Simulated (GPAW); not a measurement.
## Core-hole calculation of the Ti K edge in rock-salt (TiN)₁₋ₓ(TiC)ₓ at x = 1

Aim: the Ti K edge in rock-salt (TiN)₁₋ₓ(TiC)ₓ at x = 1, one member of a composition series.

Method: X-ray absorption from dipole matrix elements to empty bands, plane-wave PAW PBE, in GPAW 26.7.0.

### 1. Set-up

It takes space group Fm-3m (No. 225, cubic). The conventional cell has a = 4.328 Å, b = 4.328 Å, c = 4.328 Å, α = 90.00°, β = 90.00°, γ = 90.00°. Nearest to Ti lie 6 C at 2.16 Å. Nearest to C lie 6 Ti at 2.16 Å. 16-atom rock-salt cell, 8 of 8 N sites taken by C at random, lattice constants typed for the ends and interpolated (Vegard). Farther neighbours are not listed.

As a file:

```xyz
16
Lattice="0.0000 4.3280 4.3280 4.3280 0.0000 4.3280 4.3280 4.3280 0.0000" Properties=species:S:1:pos:R:3 pbc="T T T"
Ti    0.0000    0.0000    0.0000
C     2.1640    4.3280    4.3280
Ti    2.1640    2.1640    0.0000
C     4.3280    6.4920    4.3280
Ti    2.1640    0.0000    2.1640
C     4.3280    4.3280    6.4920
Ti    4.3280    6.4920    6.4920
C     6.4920    6.4920    6.4920
Ti    0.0000    2.1640    2.1640
C     2.1640    2.1640    2.1640
Ti    6.4920    4.3280    6.4920
C     4.3280    4.3280    2.1640
Ti    2.1640    2.1640    4.3280
C     4.3280    2.1640    4.3280
Ti    4.3280    4.3280    4.3280
C     6.4920    4.3280    4.3280
```

### 2. The field without a hole

A plain self-consistent run shows whether there is a gap, which decides the set-up of the core-hole run.

scf.py reads:

```python
import numpy as np
from ase import Atoms
from ase.parallel import parprint, paropen
from gpaw import GPAW, PW, FermiDirac, Mixer, MixerDif, setup_paths
from gpaw.test import gen
setup_paths.insert(0, '.')
gen('Ti', name='nch1s', xcname='PBE', corehole=(1, 0, 0), write_xml=True)
from gpaw.mpi import world
world.barrier()

atoms = Atoms('TiCTiCTiCTiCTiCTiCTiCTiC',
    cell=[[0, 4.328, 4.328],
     [4.328, 0, 4.328],
     [4.328, 4.328, 0]],
    scaled_positions=[[0, 0, 0],
     [0.75, 0.25, 0.25],
     [0, 0, 0.5],
     [0.75, 0.25, 0.75],
     [0, 0.5, 0],
     [0.75, 0.75, 0.25],
     [1, 0.5, 0.5],
     [0.75, 0.75, 0.75],
     [0.5, 0, 0],
     [0.25, 0.25, 0.25],
     [0.5, 1, 0.5],
     [0.25, 0.25, 0.75],
     [0.5, 0.5, 0],
     [0.25, 0.75, 0.25],
     [0.5, 0.5, 0.5],
     [0.25, 0.75, 0.75]],
    pbc=True)
atoms.calc = calc = GPAW(legacy_gpaw=True, mode=PW(500, force_complex_dtype=True), xc='PBE', setups={0: 'nch1s'},
    kpts={'size': (5, 5, 5), 'gamma': True}, occupations=FermiDirac(0.05),
    charge=0, mixer=Mixer(0.1, 5, 50), maxiter=150,
    convergence={'density': 0.0001, 'eigenstates': 1e-6}, txt='scf.txt')
energy = atoms.get_potential_energy() + calc.get_reference_energy()
ef = calc.get_fermi_level()
out = dict(energy=energy, fermi=ef, forces=atoms.get_forces().tolist())
parprint(f'all-electron energy {energy:.4f} eV, Fermi level {ef:.4f} eV')
ev = np.array([[calc.get_eigenvalues(k, s) for k in range(len(calc.get_ibz_k_points()))] for s in range(calc.get_number_of_spins())])
out['homo'], out['lumo'], out['counts'] = ev[ev < ef].max(), ev[ev > ef].min(), sorted(set((ev < ef).sum((0, 2)).tolist()))
out['filled'] = (ev[:, 0] < ef).sum(1).tolist()
import json
with paropen('out.json', 'w') as f:
    json.dump(out, f)
```

Launch:

```sh
$ OMP_NUM_THREADS=1 mpirun -n 4 gpaw python scf.py
```

Numbers of over 12 decimals in the logs are rounded to 6 here.

Log:

```text
Input parameters:
  convergence: {density: 0.0001,
                eigenstates: 1e-06}
  kpts: {gamma: True,
         size: (5, 5, 5)}
  maxiter: 150
  mixer: {backend: pulay,
          beta: 0.1,
          method: separate,
          nmaxold: 5,
          weight: 50}
  mode: {ecut: 500.0,
         force_complex_dtype: True,
         name: pw}
  occupations: {fixmagmom: False,
                name: fermi-dirac,
                width: 0.05}
  setups: {0: nch1s}
  xc: PBE

Initialize ...

[... PAW data sets ...]

Reference energy: -194013.139645  # eV

Spin-paired calculation

[... convergence settings ...]
Symmetries present (total): 48
  [... symmetry matrices ...]

125 k-points: 5 x 5 x 5 Monkhorst-Pack grid
10 k-points in the irreducible part of the Brillouin zone
       k-points in crystal coordinates                weights
   0:     0.00000000    0.00000000    0.00000000          1/125
   1:     0.20000000    0.20000000    0.00000000          6/125
   2:     0.20000000    0.20000000    0.20000000          8/125
   3:     0.40000000    0.20000000   -0.20000000         24/125
   4:     0.40000000    0.20000000    0.20000000         12/125
   5:     0.40000000    0.40000000   -0.40000000         24/125
   6:     0.40000000    0.40000000   -0.20000000         12/125
   7:     0.40000000    0.40000000    0.00000000          6/125
   8:     0.40000000    0.40000000    0.20000000         24/125
   9:     0.40000000    0.40000000    0.40000000          8/125

Wave functions: Plane wave expansion
  Cutoff energy: 500.000 eV
  Number of coefficients (min, max): 4083, 4125
  Pulay-stress correction: 0.000000 eV/Ang^3 (de/decut=0.000000)
  Using FFTW library
  Wavefunction extrapolation:
    Improved wavefunction reuse through dual PAW basis

Occupation numbers: Fermi-Dirac:
  width: 0.0500  # eV

Eigensolver
   Davidson(niter=2)

Densities:
  Coarse grid: 32*32*32 grid
  Fine grid: 64*64*64 grid
  Total Charge: 0.000000

Density mixing:
  Method: separate
  Backend: pulay
  Linear mixing parameter: 0.1
  old densities: 5
  Width of damping distribution: 1.1
  Damping of long wavelength oscillations: 50

[... Hamiltonian set-up ...]
Number of atoms: 16
Number of atomic orbitals: 136
Number of bands in calculation: 81
Number of valence electrons: 128
Bands to converge: occupied

... initialized

Initializing position-dependent things.

Density initialized from atomic densities
Creating initial wave functions:
  81 bands from LCAO basis set

                      Ti   C
                    C     Ti
                      C

               C    Ti    C
              Ti   C
                    C
        Ti    C

            Ti
              Ti
       Ti

Atomic positions and initial magnetic moments

Positions:
   0 Ti     0.000000    0.000000    0.000000    ( 0.0000,  0.0000,  0.0000)
   1 C      2.164000    4.328000    4.328000    ( 0.0000,  0.0000,  0.0000)
   2 Ti     2.164000    2.164000    0.000000    ( 0.0000,  0.0000,  0.0000)
   3 C      4.328000    6.492000    4.328000    ( 0.0000,  0.0000,  0.0000)
   4 Ti     2.164000    0.000000    2.164000    ( 0.0000,  0.0000,  0.0000)
   5 C      4.328000    4.328000    6.492000    ( 0.0000,  0.0000,  0.0000)
   6 Ti     4.328000    6.492000    6.492000    ( 0.0000,  0.0000,  0.0000)
[...]
13 C      4.328000    2.164000    4.328000    ( 0.0000,  0.0000,  0.0000)
  14 Ti     4.328000    4.328000    4.328000    ( 0.0000,  0.0000,  0.0000)
  15 C      6.492000    4.328000    4.328000    ( 0.0000,  0.0000,  0.0000)

Unit cell:
           periodic     x           y           z      points  spacing
  1. axis:    yes    0.000000    4.328000    4.328000    32     0.1562
  2. axis:    yes    4.328000    0.000000    4.328000    32     0.1562
  3. axis:    yes    4.328000    4.328000    0.000000    32     0.1562

  Lengths:   6.120716   6.120716   6.120716
  Angles:   60.000000  60.000000  60.000000

Effective grid spacing dv^(1/3) = 0.1704

iter:   1  -158.183180
iter:   2  -145.731857   -0.29  -0.89
iter:   3  -138.751603   +0.53  -1.04
iter:   4  -139.745439   -0.22  -1.61
iter:   5  -140.704319   -0.44  -1.60
iter:   6  -140.029412   -1.63  -1.57
iter:   7  -140.197309   -1.99  -2.10
iter:   8  -140.133744   -2.71  -1.96
iter:   9  -139.961270   -1.85  -2.01
iter:  10  -139.967262   -1.48  -2.34
iter:  11  -139.963328c  -2.74  -2.81
iter:  12  -139.990422c  -2.40  -3.25
iter:  13  -140.007834c  -2.61  -2.47
iter:  14  -139.970871c  -3.10  -2.35
iter:  15  -139.961091c  -2.47  -2.61
iter:  16  -139.963909c  -2.78  -3.08
iter:  17  -139.964752c  -3.84  -3.21
[...]
iter:  24  -139.963832c  -4.21  -4.03c
[...]
iter:  27  -139.963954c  -4.87  -4.36c
[...]
iter:  29  -139.963914c  -5.85  -3.74
iter:  30  -139.963937c  -5.72  -3.84
iter:  31  -139.963890c  -5.04  -3.75
iter:  32  -139.963929c  -4.92  -4.43c
iter:  33  -139.963898c  -6.64c -4.17c

Converged after 33 iterations.

Dipole moment: (-0.000000, -0.000000, -0.000000) |e|*Ang

Energy contributions relative to reference atoms: (reference = -194013.139645)

Kinetic:       +133.423293
Potential:     -142.292453
External:        +0.000000
XC:            -131.464857
Entropy (-ST):   -0.019048
Local:           +0.379644
SIC:             +0.000000
--------------------------
Free energy:   -139.973422
Extrapolated:  -139.963898

Showing only first 2 kpts
 Kpt  Band  Eigenvalues  Occupancy
  0    62     10.18877    1.71486
  0    63     10.18877    1.71486
  0    64     10.93335    0.00000
  0    65     10.93335    0.00000

  1    62     10.03721    1.98408
  1    63     10.38017    0.23141
  1    64     10.38018    0.23135
  1    65     10.65632    0.00104

Fermi level: 10.27848

No gap
No difference between direct/indirect transitions

Forces in eV/Ang:
  0 Ti    0.00000    0.00000    0.00000
  1 C     0.00000    0.00000    0.00000
  2 Ti   -0.00000    0.00000   -0.00000
  3 C     0.00000   -0.00000    0.00000
  4 Ti    0.00000    0.00000   -0.00000
  5 C     0.00000   -0.00000   -0.00000
  6 Ti    0.00000    0.00000    0.00000
[...]
13 C    -0.00000    0.00000    0.00000
 14 Ti   -0.00000    0.00000    0.00000
 15 C    -0.00000   -0.00000   -0.00000
Scalar-relativistic atomic PBE calculation for Ti (Titanium, Z=22)
Core hole in 1s state (1s occupation: 2.0)
600 radial gridpoints.
|------------------------------------------------|
|------------------------------------------------|
[... the atom generator's iteration count ...]

Energy contributions:
-------------------------
Kinetic:     +860.511654
XC:           -41.917692
Potential:  -1672.060769
-------------------------
Total:       -853.466807

state      eigenvalue         ekin         rmax
-----------------------------------------------
1s^2.0 :  -178.884102   236.117456        0.046
2s^2.0 :   -19.728922    40.906723        0.269
2p^6.0 :   -16.326572    39.665249        0.220
3s^2.0 :    -2.301366     8.380954        0.869
3p^6.0 :    -1.428160     7.112963        0.902
3d^2.0 :    -0.156485     3.683416        0.981
4s^2.0 :    -0.164137     0.832643        2.921
4p^0.0 :    -0.053893     0.437167        3.813
-----------------------------------------------
(units: Bohr and Hartree)

Generating PAW setup
Kinetic energy of the core from tauc = 796.397006
Cutoffs:
rc(s)=2.400
rc(p)=2.000
rc(d)=2.000
rc(vbar)=1.800
rc(comp)=2.300
rc(nct)=2.400

Kinetic energy of the core states: 792.039849
Charge: 0.0
Core electrons: 10.0
Valence electrons: 12.0
Pseudo-core charge: 0.000001
Shape function alpha=1.890
Pseudo-electron charge 6.356241
state    eigenvalue         norm
--------------------------------
3s(2) :    -2.301366     0.296262
4s(2) :    -0.164137     0.992018
3p(6) :    -1.428160     0.433832
4p(0) :    -0.053893     0.982293
3d(2) :    -0.156485     0.588344
*d    :     0.843515
--------------------------------

Diagonalizing with gridspacing h=0.050

state   all-electron     PAW
-------------------------------
3s:      -2.301366    -2.301666
3p:      -1.428160    -1.428851
3d:      -0.156485    -0.156983
*f:                    0.063889
-------------------------------
all-electron energy -194153.1035 eV, Fermi level 10.2785 eV
```

Elapsed: 65 s, on 4 MPI ranks of Arm Neoverse V1, shared host; peak memory 0.26 GiB; 4.3 min of CPU time.

The mesh shows no gap, so the system is treated as a metal and the core electron is put at the Fermi level (neutral cell).

### 3. Reference energy of the cell

The photon energy needs a difference of total energies, so the cell and mesh of the coming hole run are first run without a hole.

Edit scf.py of step 2 so:

```diff
@@ -20,3 +20,3 @@
      [0.75, 0.75, 0.25],
-     [1, 0.5, 0.5],
+     [0, 0.5, 0.5],
      [0.75, 0.75, 0.75],
@@ -24,3 +24,3 @@
      [0.25, 0.25, 0.25],
-     [0.5, 1, 0.5],
+     [0.5, 0, 0.5],
      [0.25, 0.25, 0.75],
@@ -32,3 +32,3 @@
 atoms.calc = calc = GPAW(legacy_gpaw=True, mode=PW(500, force_complex_dtype=True), xc='PBE', setups={0: 'nch1s'},
-    kpts={'size': (5, 5, 5), 'gamma': True}, occupations=FermiDirac(0.05),
+    kpts={'size': (5, 5, 5), 'gamma': True}, occupations=FermiDirac(0.1),
     charge=0, mixer=Mixer(0.1, 5, 50), maxiter=150,
```

Log:

```text
Input parameters:
  convergence: {density: 0.0001,
                eigenstates: 1e-06}
  kpts: {gamma: True,
         size: (5, 5, 5)}
  maxiter: 150
  mixer: {backend: pulay,
          beta: 0.1,
          method: separate,
          nmaxold: 5,
          weight: 50}
  mode: {ecut: 500.0,
         force_complex_dtype: True,
         name: pw}
  occupations: {fixmagmom: False,
                name: fermi-dirac,
[...]
4s(2) :    -0.164137     0.992018
3p(6) :    -1.428160     0.433832
4p(0) :    -0.053893     0.982293
3d(2) :    -0.156485     0.588344
*d    :     0.843515
--------------------------------

Diagonalizing with gridspacing h=0.050

state   all-electron     PAW
-------------------------------
3s:      -2.301366    -2.301666
3p:      -1.428160    -1.428851
3d:      -0.156485    -0.156983
*f:                    0.063889
-------------------------------
all-electron energy -194153.1016 eV, Fermi level 10.2492 eV
[key lines of the parts left out:]
Converged after 25 iterations.
Dipole moment: (0.000000, 0.000000, 0.000000) |e|*Ang
Free energy:   -140.003307
Fermi level: 10.24919
```

The job ended after 50 s (4 MPI ranks; peak memory 0.27 GiB).

Reference energy: -194153.102 eV with the cores included.

(Part 1 of 2 ends here.)

[Banner, clock and machine lines of the logs are left out without a mark of their own.]

[Logs are printed without paths, hosts, clocks, repeated set-up lines and the standing remarks that a program may print on its own settings, such as how far it seeks lower states.]

[Hosts, paths, dates, database ids (printed as entryN), source tags and the programs' standing remarks are cut or masked in the printed files.]

[Lists of maxima count a maximum above −3 eV only where it reaches 4 % of the highest in the window and stands out from its surroundings by 2 % of it (1.5 % where it reaches 55 %); shoulders and weaker maxima are passed over, and of the rest the first, up to two pre-edge ones and the few strongest are named.]
